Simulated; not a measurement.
# What SnCl2 monolayer (1T) distorts into, part 2 of 2

Which phase does SnCl2 monolayer (1T) fall into along its unstable mode, and how much energy does it gain?

DFT LDA, scalar-relativistic, plane waves, PAW.

So far, highest frequency on the path or at a solved wavevector (cm⁻¹): step 2 (the dispersion) 212. Also lowest frequency on the path (cm⁻¹): step 2 -85.6.

## (6) Relaxing from the distorted cell

Starting from the lowest point found, all atoms and the cell are let go, so that strain and other modes of the same symmetry can join in.

input.yaml

```yaml
crystal:
  lattice:
    - [6.2037373226, 3.5817294132, 0.0]
    - [0.0, 7.1634588264, 0.0]
    - [0.0, 0.0, 29.2]
  atoms:
    - { symbol: Sn, position: [0.6666666082, 0.6666667251, 0.340812232] }
    - { symbol: Sn, position: [5.84e-08, -5.84e-08, 0.3441192153] }
    - { symbol: Sn, position: [0.3333333333, 0.3333333333, 0.342465813] }
    - { symbol: Cl, position: [-0.0257916486, 0.3849135585, 0.3934246559] }
    - { symbol: Cl, position: [0.3849135586, 0.6408778036, 0.3934246602] }
    - { symbol: Cl, position: [0.6408743477, 0.9742105089, 0.3934246581] }
    - { symbol: Cl, position: [0.2817531081, 1.0257888419, 0.2915068467] }
    - { symbol: Cl, position: [0.6924555297, 0.2817531081, 0.2915068509] }
    - { symbol: Cl, position: [1.0257894911, 0.6924589856, 0.2915068488] }
  periodic: [true, true, false]
kpoints:
  mp_grid: { grid: [6, 6, 1] }
hamiltonian:
  xc: lda
scf:
  occupations: { method: fixed }
output:
  forces: true
  stress: true
  eigenvalues: true
  write_density: true
  write_potential: true
  elf: true
  volumetric_format: npy
relax:
  adjacent_minimum: "off"
  f_tol: 0.002
  max_steps: 120
  cell: { stress_2d_tol: 0.005 }
```

On the command line:

```console
dft run input.yaml --threads 8 --pin off --max-ram 14336MiB --backend cpu --events-out ev --progress --plain --runs-dir out
```

Numbers of over 12 decimals in the logs are rounded to 6 here.

The program printed:

```text
[...]
Crystal: 9 atoms, lattice volume = 1297.654 Å³
Basis set: ecut = 420 eV, 25243 PW (Γ)
Bands: 51, of which v1, the nominal top of the filled ones, is band 42 counted from 1 (41 counted from 0)
Symmetry: 6 space group operations
[...]
k-points: 8 of 36
[...]
SCF iter   1: F=—  HF=-23910.988165 eV  |F-HF|=—  |Δ(HF+E_count)|=         —  Δρ=2.96e-3  dr2=1.52e-1  ethr=1.77e-3  ⟨swp⟩=7.2  Hψ=1847  notcnv=0  defer=51
[...]
SCF iter   7: F=-23910.937171 eV  HF=-23910.937171 eV  |F-HF|=4.63e-9  |Δ(HF+E_count)|=   1.13e-7  Δρ=7.18e-7  dr2=9.33e-9  ethr=1.19e-10  ⟨swp⟩=29.5  Hψ=4913  notcnv=0
SCF 1 converged in 7 iterations: F = -23910.937171 eV  dr2 = 9.33e-9
[...]
relax step   1: F+E_penalty+E_count = -23910.93717142 eV  Δ(F+E_penalty+E_count) = +0.000e0 eV  max|allowed force component| = 2.958e-1 eV/Å  Δτ_max = 0.0000 Å  P = +0.235 N/m  Ω = 1297.654 Å³  fix = [c, alpha, beta]  reactions: c +0.000 N/m  (7 SCF iters, dr2 threshold 1.00e-7 eV, accepted)
Crystal: 9 atoms, lattice volume = 1314.896 Å³
Basis set: ecut = 420 eV, 25585 PW (Γ)
[...]
iter 1 solved again at ethr=1.14e-4 eV; its pass at ethr=3.10e-3 eV (dr2=9.57e-2 eV) is discarded
[...]
SCF iter   8: F=-23911.027651 eV  HF=-23911.027651 eV  |F-HF|=6.69e-10  |Δ(HF+E_count)|=   1.30e-8  Δρ=3.06e-7  dr2=1.89e-9  ethr=2.27e-11  ⟨swp⟩=8.0  Hψ=2849  notcnv=0
SCF 2 converged in 8 iterations: F = -23911.027651 eV  dr2 = 1.89e-9
relax step   2: F+E_penalty+E_count = -23911.02765087 eV  Δ(F+E_penalty+E_count) = -9.048e-2 eV  max|allowed force component| = 1.206e-1 eV/Å  Δτ_max = 0.1509 Å  P = +0.155 N/m  Ω = 1314.896 Å³  energy of the carried Pulay correction = -3.605e-4 eV  fix = [c, alpha, beta]  reactions: c +0.000 N/m  (8 SCF iters, dr2 threshold 9.00e-7 eV, accepted)
Crystal: 9 atoms, lattice volume = 1327.145 Å³
Basis set: ecut = 420 eV, 25897 PW (Γ)
[...]
SCF iter   8: F=-23911.052098 eV  HF=-23911.052098 eV  |F-HF|=9.06e-10  |Δ(HF+E_count)|=   3.04e-9  Δρ=3.71e-7  dr2=1.97e-9  ethr=6.24e-11  ⟨swp⟩=9.4  Hψ=3155  notcnv=0
SCF 3 converged in 8 iterations: F = -23911.052098 eV  dr2 = 1.97e-9
relax step   3: F+E_penalty+E_count = -23911.05209817 eV  Δ(F+E_penalty+E_count) = -2.445e-2 eV  max|allowed force component| = 1.471e-1 eV/Å  Δτ_max = 0.1951 Å  P = -0.079 N/m  Ω = 1327.145 Å³  energy of the carried Pulay correction = -6.137e-4 eV  fix = [c, alpha, beta]  reactions: c -0.000 N/m  (8 SCF iters, dr2 threshold 9.00e-7 eV, accepted)
[...]
relax step   4: F+E_penalty+E_count = -23911.06449421 eV  Δ(F+E_penalty+E_count) = -1.240e-2 eV  max|allowed force component| = 2.824e-2 eV/Å  Δτ_max = 0.0590 Å  P = +0.153 N/m  Ω = 1329.939 Å³  energy of the carried Pulay correction = -6.711e-4 eV  fix = [c, alpha, beta]  reactions: c +0.000 N/m  (8 SCF iters, dr2 threshold 9.00e-7 eV, accepted)
[...]
relax step   5: F+E_penalty+E_count = -23911.06591425 eV  Δ(F+E_penalty+E_count) = -1.420e-3 eV  max|allowed force component| = 1.357e-2 eV/Å  Δτ_max = 0.0096 Å  P = +0.045 N/m  Ω = 1333.303 Å³  energy of the carried Pulay correction = -7.401e-4 eV  fix = [c, alpha, beta]  reactions: c +0.000 N/m  (5 SCF iters, dr2 threshold 4.99e-8 eV, accepted)
[...]
relax step   6: F+E_penalty+E_count = -23911.06619976 eV  Δ(F+E_penalty+E_count) = -2.855e-4 eV  max|allowed force component| = 1.797e-3 eV/Å  Δτ_max = 0.0043 Å  P = +0.003 N/m  Ω = 1337.649 Å³  energy of the carried Pulay correction = -8.290e-4 eV  fix = [c, alpha, beta]  reactions: c +0.000 N/m  (5 SCF iters, dr2 threshold 1.15e-8 eV, accepted)
[...]
relax step   7: F+E_penalty+E_count = -23911.06711428 eV  Δ(F+E_penalty+E_count) = -9.145e-4 eV  max|allowed force component| = 2.186e-3 eV/Å  Δτ_max = 0.0000 Å  P = +0.004 N/m  Ω = 1337.649 Å³  fix = [c, alpha, beta]  reactions: c +0.000 N/m  stress off target by 4.48e-3 N/m on what of the cell is left free  SCF on the basis re-selected at this cell (its energy is not comparable with the rows above)  (7 SCF iters)
[...]
relax step   8: F+E_penalty+E_count = -23911.06711655 eV  Δ(F+E_penalty+E_count) = -2.269e-6 eV  max|allowed force component| = 2.139e-3 eV/Å  Δτ_max = 0.0015 Å  P = +0.014 N/m  Ω = 1337.649 Å³  fix = [c, alpha, beta]  reactions: c +0.000 N/m  (6 SCF iters, dr2 threshold 2.99e-10 eV, accepted)
[...]
relax step   9: F+E_penalty+E_count = -23911.06711290 eV  Δ(F+E_penalty+E_count) = +3.649e-6 eV  max|allowed force component| = 2.796e-4 eV/Å  Δτ_max = 0.0006 Å  P = +0.001 N/m  Ω = 1338.360 Å³  energy of the carried Pulay correction = -1.463e-5 eV  fix = [c, alpha, beta]  reactions: c +0.000 N/m  (5 SCF iters, dr2 threshold 3.04e-10 eV, accepted)
[...]
SCF iter   6: F=-23911.067130 eV  HF=-23911.067130 eV  |F-HF|=2.18e-9  |Δ(HF+E_count)|=   2.94e-8  Δρ=6.64e-9  dr2=3.90e-13  ethr=1.00e-12  ⟨swp⟩=21.9  Hψ=3637  notcnv=0
SCF 10 converged in 6 iterations: F = -23911.067130 eV  dr2 = 3.90e-13
relax step  10: F+E_penalty+E_count = -23911.06712964 eV  Δ(F+E_penalty+E_count) = -1.674e-5 eV  max|allowed force component| = 2.787e-4 eV/Å  Δτ_max = 0.0000 Å  P = +0.001 N/m  Ω = 1338.360 Å³  fix = [c, alpha, beta]  reactions: c +0.000 N/m  stress off target by 6.92e-4 N/m on what of the cell is left free  SCF on the basis re-selected at this cell (its energy is not comparable with the rows above)  (6 SCF iters)
[...]
SCF converged after 6 iterations
Free energy (F): -23911.067130 eV
[...]
Internal energy: -23911.067130 eV  (E = F + TS)
E sigma→0 (E₀):  -23911.067130 eV
Fermi energy:    -6.619487 eV
[...]
--- Forces (eV/Å), atoms counted from 1 ---
  atom   1  Sn     0.00000000     0.00000000     0.00006676
  atom   2  Sn    -0.00000000    -0.00000000    -0.00006676
  atom   3  Sn     0.00000000    -0.00000000     0.00000000
  atom   4  Cl     0.00024914     0.00012582    -0.00021451
  atom   5  Cl    -0.00001560    -0.00027868    -0.00021451
  atom   6  Cl    -0.00023354     0.00015285    -0.00021451
  atom   7  Cl     0.00001560     0.00027868     0.00021451
  atom   8  Cl    -0.00024914    -0.00012582     0.00021451
  atom   9  Cl     0.00023354    -0.00015285     0.00021451
  max |Σ_I F_I| component: 2.33e-18 eV/Å
--- 2D stress c σ (N/m, compression-positive) ---
        0.000692      -0.000000       0.000000
        0.000000       0.000692      -0.000000
        0.000000      -0.000000       0.000000
  P = ½ c Tr σ = 0.0007 N/m
--- Band table (eV; the first three rows and the last of 8) ---
  k-point 0: bands = [... 38 lower, -8.4289, -7.6257, -6.8626, -6.6195, -4.1741, -2.6503, -2.6503, -2.0047, ... 5 higher]
  k-point 1: bands = [... 38 lower, -8.3336, -7.3640, -6.9054, -6.7006, -3.9908, -2.7895, -2.5697, -2.3101, ... 5 higher]
  k-point 2: bands = [... 38 lower, -8.2785, -7.1056, -7.0661, -6.7493, -3.5835, -2.9332, -2.7718, -2.6065, ... 5 higher]
  k-point 7: bands = [... 38 lower, -8.3064, -7.1349, -7.1349, -6.7363, -3.5090, -3.2003, -3.2003, -2.2321, ... 5 higher]
--- Relaxed structure (8 steps of the walk, 8 accepted, 2 SCFs on fresh bases) ---
  F+E_penalty+E_count = -23911.06712964 eV   max|allowed force component| = 2.787e-4 eV/Å   (the final SCF, on the basis selected at the relaxed cell)
  cell:  # Å, volume = 1338.3600 Å³
    - [6.300288, 3.637473, 0]
    - [1.3438752590213603e-18, 7.274945, 0]
    - [0, 0, 29.2]
  atoms:
    - { symbol: Sn, position: [0.666667, 0.666667, 0.330848] }
    - { symbol: Sn, position: [1.8946577484773436e-17, -3.67013385518493e-17, 0.354084] }
    - { symbol: Sn, position: [0.333333, 0.333333, 0.342466] }
    - { symbol: Cl, position: [-0.038217, 0.411951, 0.388492] }
    - { symbol: Cl, position: [0.411951, 0.626266, 0.388492] }
    - { symbol: Cl, position: [0.626266, 0.961783, 0.388492] }
    - { symbol: Cl, position: [0.254716, 1.040401, 0.296440] }
    - { symbol: Cl, position: [0.704883, 0.254716, 0.296440] }
    - { symbol: Cl, position: [1.040401, 0.704883, 0.296440] }
```

It took 31 s on 8 threads of Intel Xeon 6975P-C (Granite Rapids), shared host; peak memory 3 GiB.

Relaxation path:

```csv
step,energy less that of the first step (eV),largest force component (eV/Å),volume (Å³)
1,0.0000,0.2958,1297.65
2,-0.0905,0.1206,1314.90
3,-0.1149,0.1471,1327.14
4,-0.1273,0.0282,1329.94
5,-0.1287,0.0136,1333.30
6,-0.1290,0.0018,1337.65
7*,-0.1299,0.0022,1337.65
8,-0.1299,0.0021,1337.65
9,-0.1299,0.0003,1338.36
10*,-0.1300,0.0003,1338.36
```

Relaxation steps marked * repeat the geometry before them on a plane-wave basis chosen anew for their cell, so energy and pressure can jump there.

The run keeps the 6 symmetry operations that it works with, so distortions that break them were not tested.

```csv
cell as run,before,after,change
a (Å),7.163,7.275,+1.6 %
b (Å),7.163,7.275,+1.6 %
```

The atoms that moved most (Å, along periodic axes as changes of fractional coordinates times the final cell, across vacuum about the mean position):

```csv
atom,dx,dy,dz,length
Sn2,0.000,0.000,0.291,0.291
Sn1,0.000,0.000,-0.291,0.291
Cl7,-0.170,0.008,0.144,0.223
Cl5,0.170,-0.008,-0.144,0.223
Cl4,-0.078,0.151,-0.144,0.223
Cl8,0.078,-0.151,0.144,0.223
Cl9,0.092,0.144,0.144,0.223
Cl6,-0.092,-0.144,-0.144,0.223
```

Numbers from this step:

```
gap on the k-mesh : 2.445 eV
area per atom     : 5.093 Å²
```

Electrostatic potential energy in the ab plane at fractional z = 0.296, with atoms of Cl within 0.2 Å of it. With pseudopotentials it is smooth inside the atoms' cores, unlike the true potential.

Ten even steps from '_' (-58 eV) to '@' (-1 eV), each cell a mean:
```
@@@@@@%%++::..==%%@@@@@@@@@@@@@@@@@@@@@@
@@@@@@@@@@%%**##@@@@@@@@@@@@@@@@@@@@@@@@
%%@@@@@@@@@@@@@@@@@@@@@@@@@@@@@@@@@@%%%%
--**%%@@@@@@@@@@@@@@@@@@%%@@@@@@@@@@##--
__..++%%@@@@@@@@@@@@@@%%%%%%%%@@@@@@**..
____..**@@@@@@@@@@@@@@%%######%%@@@@%%--
::__..++@@@@@@@@@@@@@@%%######%%@@@@@@##
##++++##@@@@@@@@@@@@@@@@%%%%##%%@@@@@@@@
@@@@%%%%@@@@@@@@@@@@@@@@@@@@%%%%@@@@@@@@
@@@@@@@@@@@@@@@@@@@@@@@@@@@@@@@@@@@@@@@@
@@@@@@@@@@@@@@@@@@@@@@@@@@@@@@@@@@@@@@@@
@@@@@@@@@@@@%%@@@@@@@@%%****##@@@@@@@@@@
@@@@@@@@@@@@%%%%@@@@@@##--..::**@@@@@@@@
@@@@@@@@@@@@@@@@@@@@@@%%--____..**@@@@@@
@@@@@@@@@@@@@@@@@@@@@@@@**..____==%%@@@@
@@@@%%##**%%@@@@@@@@@@@@@@**::::==%%@@@@
@@@@##--..::**@@@@@@@@@@@@@@%%####%%@@@@
@@@@%%--____..##@@@@@@@@@@@@@@@@@@@@@@@@
@@@@@@++..____==%%@@@@@@@@@@@@@@@@@@@@@@
```
Columns run along a (7.3 Å; values clipped at the 3rd and 97th percentile), rows up along b (7.3 Å). Atoms in or near the plane, at fractional coordinates: Cl at (0.25, 0.04), Cl at (0.70, 0.25), Cl at (0.04, 0.70).

Valence density in the ab plane at fractional z = 0.296, with atoms of Cl within 0.2 Å of it. It is the smooth field of the valence electrons, not physical close to the nuclei.

Ten even steps from '_' (0.0 e/Å³) to '@' (1.7 e/Å³), each cell a mean:
```
______::**@@@@##--______________________
________..--++==::..________________....
--..________......________________..::--
%%**::____________________________..==%%
**%%**::______________........____..++@@
++--@@++..____________..::::....__..--%%
%%%%@@**::______________..::::..____..==
--**##==::________________......______..
__..::::..__________________..__________
________________________________________
______________________........__________
____________________..--++++==..________
____________________..==%%@@%%++..______
____________________..--%%**==%%==..____
____........__________..++%%==%%##::____
__..::++++--..__________::++%%@@##--..__
__..==%%@@%%++..__________..--====::..__
__..--%%**==@@==..____________......____
____..**%%--%%##::______________________
```
Columns run along a (7.3 Å), rows up along b (7.3 Å). Atoms in or near the plane, at fractional coordinates: Cl at (0.25, 0.04), Cl at (0.70, 0.25), Cl at (0.04, 0.70).

ELF in the ab plane at fractional z = 0.296, with atoms of Cl within 0.2 Å of it. It is the smooth field of the valence electrons, not physical close to the nuclei.

Values, 10 rows by 16 columns, each cell a mean:
```
0.19 0.12 0.37 0.73 0.82 0.85 0.84 0.53 0.14 0.05 0.03 0.02 0.05 0.14 0.24 0.27
0.78 0.62 0.29 0.15 0.37 0.55 0.48 0.25 0.20 0.33 0.37 0.19 0.12 0.50 0.77 0.82
0.54 0.70 0.82 0.51 0.12 0.04 0.06 0.15 0.39 0.49 0.51 0.48 0.27 0.34 0.79 0.83
0.78 0.72 0.85 0.79 0.43 0.06 0.01 0.08 0.33 0.50 0.49 0.49 0.48 0.27 0.38 0.77
0.54 0.68 0.70 0.57 0.29 0.08 0.02 0.04 0.11 0.20 0.30 0.39 0.46 0.40 0.14 0.22
0.04 0.10 0.15 0.17 0.19 0.18 0.10 0.16 0.49 0.65 0.61 0.45 0.26 0.14 0.06 0.02
0.04 0.08 0.09 0.13 0.25 0.33 0.25 0.21 0.60 0.84 0.80 0.80 0.80 0.52 0.14 0.02
0.19 0.56 0.64 0.53 0.34 0.22 0.21 0.15 0.34 0.78 0.77 0.49 0.72 0.82 0.48 0.07
0.21 0.71 0.86 0.82 0.80 0.67 0.32 0.09 0.07 0.34 0.72 0.82 0.83 0.82 0.57 0.13
0.10 0.48 0.82 0.67 0.48 0.79 0.78 0.39 0.06 0.02 0.13 0.31 0.39 0.36 0.22 0.09
```
Columns run along a (7.3 Å), rows up along b (7.3 Å). Atoms in or near the plane, at fractional coordinates: Cl at (0.25, 0.04), Cl at (0.70, 0.25), Cl at (0.04, 0.70).

The distorted start has space group P-3; the relaxation ends in P-3.

## (7) The new phase in its own primitive cell

The relaxed structure is symmetrised, reduced to its primitive cell and relaxed tightly, as its phonons need.

input.yaml

```yaml
crystal:
  lattice:
    - [6.3002875435, 3.6374727092, 0.0]
    - [0.0, 7.2749454184, 0.0]
    - [0.0, 0.0, 29.2]
  atoms:
    - { symbol: Sn, position: [0.6666666667, 0.6666666667, 0.330847527] }
    - { symbol: Sn, position: [0.0, 0.0, 0.3540839798] }
    - { symbol: Sn, position: [0.3333333333, 0.3333333333, 0.3424657534] }
    - { symbol: Cl, position: [-0.0382167659, 0.4119507964, 0.3884915985] }
    - { symbol: Cl, position: [0.4119507964, 0.6262659695, 0.3884915985] }
    - { symbol: Cl, position: [0.6262659695, 0.9617832341, 0.3884915985] }
    - { symbol: Cl, position: [0.2547158703, 1.0404006971, 0.2964399084] }
    - { symbol: Cl, position: [0.7048834326, 0.2547158703, 0.2964399084] }
    - { symbol: Cl, position: [1.0404006971, 0.7048834326, 0.2964399084] }
  periodic: [true, true, false]
kpoints:
  mp_grid: { grid: [6, 6, 1] }
hamiltonian:
  xc: lda
scf:
  occupations: { method: fixed }
output:
  forces: true
  stress: true
  eigenvalues: true
relax:
  adjacent_minimum: "off"
  f_tol: 0.001
  max_steps: 60
  cell: { stress_2d_tol: 0.002 }
```

The program printed:

```text
[...]
Crystal: 9 atoms, lattice volume = 1338.360 Å³
Basis set: ecut = 420 eV, 26089 PW (Γ)
Bands: 51, of which v1, the nominal top of the filled ones, is band 42 counted from 1 (41 counted from 0)
Symmetry: 6 space group operations
[...]
k-points: 8 of 36
[...]
- { symbol: Sn, position: [0.0, 0.0, 0.354084] }
    - { symbol: Sn, position: [0.333333, 0.333333, 0.342466] }
    - { symbol: Cl, position: [-0.038217, 0.411951, 0.388492] }
    - { symbol: Cl, position: [0.411951, 0.626266, 0.388492] }
    - { symbol: Cl, position: [0.626266, 0.961783, 0.388492] }
    - { symbol: Cl, position: [0.254716, 1.040401, 0.296440] }
    - { symbol: Cl, position: [0.704883, 0.254716, 0.296440] }
    - { symbol: Cl, position: [1.040401, 0.704883, 0.296440] }
[key lines of the parts left out:]
SCF converged after 8 iterations
Free energy (F): -23911.067130 eV
Fermi energy:    -6.619487 eV
P = ½ c Tr σ = 0.0007 N/m
```

The job ended after 6.5 s (8 threads; peak memory 3 GiB; 47 s of CPU time).

Little changed from the start: no atom moved by 0.005 Å and no cell edge by 0.1 %.

Numbers from this step:

| Quantity | Value |
| --- | --- |
| direct gap on mesh | 2.445 eV |

The largest force component left is 0.28 meV/Å, within the tolerances set.

## (8) What came out

| Quantity | Value |
| --- | --- |
| unstable mode of the parent | q = (0.333, 0.333, 0), 74i cm⁻¹ |
| depth at the lowest point sampled | 13.8 meV/atom |
| largest atomic shift at that point | 0.32 Å |
| space group reached (within 0.01 Å) | P-3 |
| energy gained over the parent (first relaxation, on the mesh of the frozen mode) | 28.3 meV/atom |
| area per atom, phase reached | 5.09 Å² |
| gap on the k-mesh, phase reached | 2.45 eV |

Along this mode the structure falls into P-3, 28.3 meV/atom below the parent. At the parent's cell the well is 13.82 meV/atom deep on the steps tried, with its lowest point at a shift of 0.32 Å. Relaxing atoms and cell changes the gain by +14.44 meV/atom against the lowest step (energies at zero smearing). The modes of the phase reached were not computed on this path. Of the 2 patterns followed to their end from this parent, this one reaches the lowest energy. Each path keeps the symmetry of its pattern, so a lower phase may lie along a pattern not tried. In a sheet or slab the interpolated bending branch near Γ is rough, since the rotational sum rule isn't imposed. Spin-orbit coupling is left out, which can matter for the heavy elements here. The starting cell was built on a prototype and not taken from a measurement.

[Logs are printed without paths, hosts, clocks, repeated set-up lines and the standing remarks that a program may print on its own settings, such as how far it seeks lower states.]

[Hosts, paths, dates, database ids (printed as entryN), source tags and the programs' standing remarks are cut or masked in the printed files.]
